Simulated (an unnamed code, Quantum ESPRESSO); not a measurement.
# 1T-SnI2, 1 layer: simulated STM images, part 3 of 4

What would a tunnelling microscope show on 1T-SnI2, 1 layer at either bias?

Quantum ESPRESSO 7.5; plane-wave DFT, PBE, GBRV ultrasoft pseudopotentials; geometry and cross-check by the unnamed code with PAW datasets.

So far. Step 2 (Relaxation with the unnamed code): The relaxation lowers the energy by 1237 meV an atom. Step 4 (Potential by pp.x): The vacuum is flat to 0.1 meV/Å, so its level is well defined. Inside the slab the curve depends on the local part of the pseudopotentials; only the vacuum level has a meaning of its own.

## 7. Image for the window 0 to 1 eV

The input, ildos1.in:

```
&inputpp
  prefix = 'nscf'
  outdir = './out'
  filplot = 'ildos1.dat'
  plot_num = 10
  emin = -1.06
  emax = -0.06
/
```

On the command line:

```sh
> OMP_NUM_THREADS=1 mpirun -n 2 pp.x -in ildos1.in > ildos1.out
```

Numbers from this step:

```
corrugation, 0 to 1 eV, current set at 3.5 Å                                   : 0.1552 Å
decay constant κ of the states from 0 to 1 eV (the density falls as exp(−2κz)) : 0.8890 Å⁻¹
```

Window 0 to 1 eV. The planar mean of the window's density by height over the top atom:

| height over the top atom (Å) | planar mean of the window's density (e/Å³) |
| --- | --- |
| 1.50 | 3.1e-5 |
| 1.70 | 2.3e-5 |
| 1.90 | 1.7e-5 |
| 2.10 | 1.2e-5 |
| 2.30 | 8.9e-6 |
| 2.50 | 6.5e-6 |
| 2.70 | 4.6e-6 |
| 2.90 | 3.3e-6 |
| 3.10 | 2.3e-6 |
| 3.30 | 1.6e-6 |
| 3.50 | 1.1e-6 |
| 3.70 | 7.8e-7 |
| 3.90 | 5.4e-7 |
| 4.10 | 3.7e-7 |
| 4.30 | 2.6e-7 |
| 4.50 | 1.8e-7 |
| 4.70 | 1.2e-7 |
| 4.90 | 8.3e-8 |

Density over a1 and a2. Window 0 to 1 eV about the Fermi level; constant height, 2.5 Å over the top atom.

Ten even steps from '0' (3.72 × 1e-6 e/Å³) to '9' (8.93 × 1e-6 e/Å³), each cell a mean:
```
999988765544333333445667889999
998877655433222233445667889999
988776544322222223445677889999
877655432211111223345667888888
776544321100001123345667788887
665433211000001123445667777777
554322100000001123445666677666
443221000000001223445566666655
433211000000012233445555655554
332211100001122334455555555544
332221111112223344455555555444
333222222223333444445555544444
443333333333444444444444444444
444444444444444444444444444444
555555555555555554444445555555
666666666665555554444455555566
777777776666555554444555556666
888888777766555554445555666777
889888877766555544455556677788
999998877666554444455566778889
999998877665544444455566788999
999998776655444344445667788999
```
Columns: a1 from 0 to 0.975; rows upwards: a2 from 0 to 0.975.

Density over a1 and a2. Window 0 to 1 eV about the Fermi level; constant height, 3.5 Å over the top atom.

Ten even steps from '0' (0.99 × 1e-6 e/Å³) to '9' (1.29 × 1e-6 e/Å³), each cell a mean:
```
998887665433222223344667788899
888776654432222222345667788899
887765543322212223345667788888
776654332221011223344567778888
666543322110001123345666677777
654433210000000123344565677766
544322100000001223344555666655
433221100000001222344555555554
322210000000011223344455554444
322211100011112223344444444443
222212211121222233344444444333
322222222222223333344434433333
333333333333333333333433333333
334443444433444333333333333444
445554554444444443333333444444
666666666555444444333434444455
676777665555544443333444555555
777777776665544443344445556676
888888777665544333334455566788
888888777655444333344455677788
999888776554443333344555678889
999887666544333233344566678899
```
Columns: a1 from 0 to 0.975; rows upwards: a2 from 0 to 0.975.

Tip height over the top atom over a1 and a2. Window 0 to 1 eV about the Fermi level; constant current, set by the mean density at 3.5 Å.

Ten even steps from '0' (3.42 Å) to '9' (3.57 Å), each cell a mean:
```
999988776544333334455677889999
999877765543333333455777889999
888776654432222233456677889999
887765443321112234455677888988
777654432111111223456777788887
765544211100011234455677787877
655433210000011233455666777766
544322100000012233445666666665
433321100001112334455566665555
433221111111123334455555555544
333222211222233344445555554444
433333223333334444455445544444
444444444444444444444544444444
445554555544555444444444444555
555655665555555554444444555555
677777776665555545444545555566
777777777666655544444555566666
888888777766655554455556667777
899988887766555444445556677888
999898887766555444455566778888
999998887665554444455666788999
999988776655444344455667788999
```
Columns: a1 from 0 to 0.975; rows upwards: a2 from 0 to 0.975.

## 8. Image for the window -0.3 to 0 eV

The input, ildos2.in:

```
&inputpp
  prefix = 'nscf'
  outdir = './out'
  filplot = 'ildos2.dat'
  plot_num = 10
  emin = -1.36
  emax = -1.06
/
```

On the command line:

```sh
> OMP_NUM_THREADS=1 mpirun -n 2 pp.x -in ildos2.in > ildos2.out
```

Window -0.3 to 0 eV. The planar mean of the window's density stays at 0 e/Å³ for height over the top atom from 1.5 to 4.9 Å.

The density is 0 e/Å³ all over the map of a1 and a2.

## 9. Image for the window 0 to 2.2 eV

The input, ildos3.in:

```
&inputpp
  prefix = 'nscf'
  outdir = './out'
  filplot = 'ildos3.dat'
  plot_num = 10
  emin = -1.06
  emax = 1.14
/
```

On the command line:

```sh
> OMP_NUM_THREADS=1 mpirun -n 2 pp.x -in ildos3.in > ildos3.out
```

Read from the output:

- corrugation, 0 to 2.2 eV, current set at 2.5 Å: 0.8495 Å
- corrugation, 0 to 2.2 eV, current set at 3.5 Å: 0.4897 Å
- decay constant κ of the states from 0 to 2.2 eV (the density falls as exp(−2κz)): 0.9305 Å⁻¹

Window 0 to 2.2 eV. The planar mean of the window's density by height over the top atom:

| height over the top atom (Å) | planar mean of the window's density (e/Å³) |
| --- | --- |
| 1.50 | 0.00537 |
| 1.70 | 0.00390 |
| 1.90 | 0.00280 |
| 2.10 | 0.00199 |
| 2.30 | 0.00141 |
| 2.50 | 9.9e-4 |
| 2.70 | 6.9e-4 |
| 2.90 | 4.8e-4 |
| 3.10 | 3.3e-4 |
| 3.30 | 2.3e-4 |
| 3.50 | 1.6e-4 |
| 3.70 | 1.1e-4 |
| 3.90 | 7.4e-5 |
| 4.10 | 5.1e-5 |
| 4.30 | 3.5e-5 |
| 4.50 | 2.4e-5 |
| 4.70 | 1.7e-5 |
| 4.90 | 1.2e-5 |

Tip height over the top atom over a1 and a2. Window 0 to 2.2 eV about the Fermi level; constant current, set by the mean density at 2.5 Å.

Values in Å, 12 rows by 16 columns, each cell a mean:
```
2.03 2.13 2.26 2.39 2.51 2.58 2.64 2.66 2.65 2.62 2.55 2.46 2.33 2.20 2.07 2.01
2.17 2.30 2.45 2.56 2.65 2.71 2.74 2.74 2.72 2.66 2.58 2.47 2.33 2.20 2.10 2.09
2.34 2.47 2.59 2.68 2.75 2.79 2.80 2.79 2.74 2.68 2.58 2.46 2.32 2.21 2.16 2.22
2.49 2.60 2.70 2.76 2.81 2.83 2.82 2.79 2.73 2.66 2.55 2.43 2.30 2.23 2.26 2.36
2.58 2.67 2.75 2.79 2.82 2.82 2.80 2.76 2.69 2.60 2.48 2.37 2.28 2.27 2.35 2.46
2.62 2.69 2.74 2.77 2.78 2.77 2.74 2.68 2.60 2.51 2.40 2.31 2.27 2.31 2.41 2.52
2.60 2.66 2.69 2.71 2.70 2.68 2.63 2.57 2.48 2.39 2.29 2.24 2.26 2.33 2.43 2.52
2.53 2.57 2.59 2.59 2.58 2.54 2.49 2.43 2.35 2.27 2.22 2.21 2.26 2.33 2.41 2.48
2.42 2.43 2.44 2.43 2.41 2.38 2.34 2.30 2.26 2.23 2.22 2.23 2.26 2.30 2.35 2.38
2.25 2.25 2.25 2.25 2.25 2.26 2.27 2.28 2.30 2.30 2.30 2.29 2.27 2.26 2.25 2.25
2.09 2.09 2.11 2.15 2.22 2.28 2.35 2.39 2.42 2.42 2.40 2.35 2.29 2.22 2.16 2.11
2.00 2.03 2.11 2.22 2.33 2.42 2.50 2.53 2.55 2.53 2.49 2.41 2.31 2.20 2.09 2.02
```
Columns: a1 from 0 to 0.975; rows upwards: a2 from 0 to 0.975.

## 10. Cross-check with the unnamed code

As a check, the same structure is run in the unnamed code.

Level of this step: plane-wave DFT, PBE, unnamed-code PAW (unnamed code).

The input, input.yaml:

```yaml
crystal:
  lattice:
    - [4.59, 0.0, 0.0]
    - [-2.295, 3.9750566034, 0.0]
    - [0.0, 0.0, 17.788854382]
  atoms:
    - { symbol: I, position: [0.6666666667, 0.3333333333, 0.3964154352] }
    - { symbol: Sn, position: [0.0, 0.0, 0.5] }
    - { symbol: I, position: [0.3333333333, 0.6666666667, 0.6035845648] }
kpoints:
  mp_grid: { grid: [18, 18, 1] }
hamiltonian:
  xc: pbe
scf:
  occupations: { method: fermi_dirac, width: 0.05 }
  convergence: { dr2_threshold: 1.0e-08 }
output:
  band_densities:
    - { e_range: [-1.0, 0.0] }
    - { e_range: [0.0, 1.0] }
    - { e_range: [-0.3, 0.0] }
    - { e_range: [0.0, 2.2] }
  write_potential: true
  write_density: true
  volumetric_format: npy
```

On the command line:

```sh
> dft run input.yaml --threads 2 --pin off --max-ram 4096MiB --backend cpu --events-out ev --progress --plain --runs-dir out
```

Numbers of over 12 decimals in the logs are rounded to 6 here.

Log:

```text
[...]
Crystal: 3 atoms, lattice volume = 324.567 Å³
Basis set: ecut = 420 eV, 6365 PW (Γ)
Bands: 29, of which v1, the nominal top of the filled ones, is band 24 counted from 1 (23 counted from 0)
Symmetry: 12 space group operations
[...]
k-points: 37 of 324
[...]
SCF iter   1: F=—  HF=-21051.620964 eV  |F-HF|=—  |Δ(HF+E_count)|=         —  Δρ=7.37e-4  dr2=5.98e-3  ethr=1.77e-3  ⟨swp⟩=9.6  Hψ=5822  notcnv=0
[...]
SCF iter   7: F=-21051.620833 eV  HF=-21051.620833 eV  |F-HF|=6.62e-9  |Δ(HF+E_count)|=   2.44e-7  Δρ=9.66e-7  dr2=3.96e-9  ethr=2.08e-11  ⟨swp⟩=10.9  Hψ=4133  notcnv=0
SCF 1 converged in 7 iterations: F = -21051.620833 eV  dr2 = 3.96e-9
[...]
NSCF: frozen V_eff on 11 k-points
[...]
SCF converged after 7 iterations
Free energy (F): -21051.620833 eV
[...]
Internal energy: -21051.620833 eV  (E = F + TS)
E sigma→0 (E₀):  -21051.620833 eV
Fermi energy:    -0.725682 eV
[...]
--- Band table (eV; the first three rows and the last of 37) ---
  k-point 0: bands = [... 20 lower, -2.9720, -2.7968, -2.7968, -2.2243, 0.2121, 1.0822, 1.0822, 3.5441, ... 1 higher]
  k-point 1: bands = [... 20 lower, -3.0306, -2.8605, -2.7725, -2.1189, 0.3129, 1.0643, 1.1140, 3.5987, ... 1 higher]
  k-point 2: bands = [... 20 lower, -3.1535, -3.0311, -2.7463, -1.9523, 0.5344, 1.0768, 1.2018, 3.7370, ... 1 higher]
  k-point 36: bands = [... 20 lower, -4.3223, -3.0810, -3.0810, -1.9310, 1.7056, 1.7056, 2.1732, 4.9585, ... 1 higher]
--- Band densities, each state counted as filled ---
  window                                       electrons  max residual (eV)  cut levels
  e_range: [-1, 0]                              0.000000                  -           0
  e_range: [0, 1]                               0.006173             4.2e-4           0
  e_range: [-0.3, 0]                            0.000000                  -           0
  e_range: [0, 2.2]                             2.407407             3.5e-4           0
```

It took 29 s on 2 threads; peak memory 0.73 GiB; 57 s of CPU time.

Numbers from this step:

* free energy: -21051.6208 eV
* Fermi energy: -0.7257 eV
* gap by band count: 2.045 eV
* corrugation, 0 to 1 eV, current set at 3.5 Å: 0.1440 Å
* decay constant κ of the states from 0 to 1 eV (the density falls as exp(−2κz)): 0.9705 Å⁻¹
* apparent barrier height (κ/0.512)², 0 to 1 eV: 3.588 eV
* corrugation, 0 to 2.2 eV, current set at 2.5 Å: 0.7200 Å
* corrugation, 0 to 2.2 eV, current set at 3.5 Å: 0.4258 Å
* decay constant κ of the states from 0 to 2.2 eV (the density falls as exp(−2κz)): 0.9639 Å⁻¹
* apparent barrier height (κ/0.512)², 0 to 2.2 eV: 3.540 eV

Tip height over the top atom over a1 and a2. Window 0 to 1 eV about the Fermi level; constant current, set by the mean density at 3.5 Å.

Ten even steps from '_' (3.42 Å) to '@' (3.56 Å), each cell a mean:
```
@@@@@@@@%%%%%%##****++++====--------====++++**####%%%%@@@@@@@@@@
@@@@@@%%%%%%##****++====------------====++++**####%%%%@@@@@@@@@@
@@@@%%%%####**++++==----::::::::::----==++++**####%%%%@@@@@@@@@@
%%%%%%##****++==----::::........::::--==++++**####%%%%%%@@@@@@%%
%%####**++++==--::::....____....::::--==++++**####%%%%%%%%%%%%%%
##****++====--::....__________..::::--==++++**########%%%%######
**++++==----::..______________..::----==++++****##############**
++++==----::....____________....::--====++++********************
====----::....____________....::----====++++++**************++++
====--::::................::::----====++++++++++++++++++++++++==
==------::::::......::::::::----======++++++++++++++++++++++====
====------------------------========++++++++++++++++++++++======
================================++++++++++++++++++++++++++++====
++++++++++++++++++++++++++++++++++++++++==========++++++++++++++
************************++++++++++++++==========++++++++++++++**
**################**********++++++++++========++++++++++********
####%%%%%%%%##########********++++++++++++++++++++++******######
%%%%%%%%%%%%%%%%%%######******++++++++++++++++++******######%%%%
@@@@@@@@@@@@%%%%%%######****++++++++++++++++++******####%%%%%%%%
@@@@@@@@@@@@%%%%%%####****++++++++++==++++++++****####%%%%%%@@@@
@@@@@@@@@@@@%%%%####****++++++========++++++****####%%%%%%@@@@@@
@@@@@@@@@@@@%%%%####**++++==============++++****####%%%%@@@@@@@@
```
Columns: a1 from 0 to 0.969; rows upwards: a2 from 0 to 0.969.

Tip height over the top atom over a1 and a2. Window 0 to 2.2 eV about the Fermi level; constant current, set by the mean density at 2.5 Å.

Ten even steps from '0' (2.12 Å) to '9' (2.83 Å), each cell a mean:
```
00011233455666777766655433211000
00122345566777777777655433211000
11234456677888888877665433211000
12345567788899998887665433211011
23456678899999998887665432211112
34567788999999999887655432211123
45677889999999998877654332212233
56678899999999998776554322122334
56778899999999988766543222222345
66788899999998877665432211223345
67788889999888776554322111223445
66778888888777665443221111223455
66677777777766554332111111223445
55666666666555433221100111223445
45555555555443322111000111223344
44444444443332221111111111222333
33333333322222211111111111222223
22222222222222222222222222222222
11111111111222223333332222211111
00000011122233334444333322211100
00000011223344455555444332211000
00000122334455566665554432211000
```
Columns: a1 from 0 to 0.969; rows upwards: a2 from 0 to 0.969.

(Part 3 of 4 ends here.)

[Logs are printed without paths, hosts, clocks, repeated set-up lines and the standing remarks that a program may print on its own settings, such as how far it seeks lower states.]

[Hosts, paths, dates, database ids (printed as entryN), source tags and the programs' standing remarks are cut or masked in the printed files.]

[Maps of the electrostatic potential energy from the unnamed code leave out the sawtooth potential of an applied field or a dipole correction, so their vacuum need not be flat; planar profiles and work functions include it.]
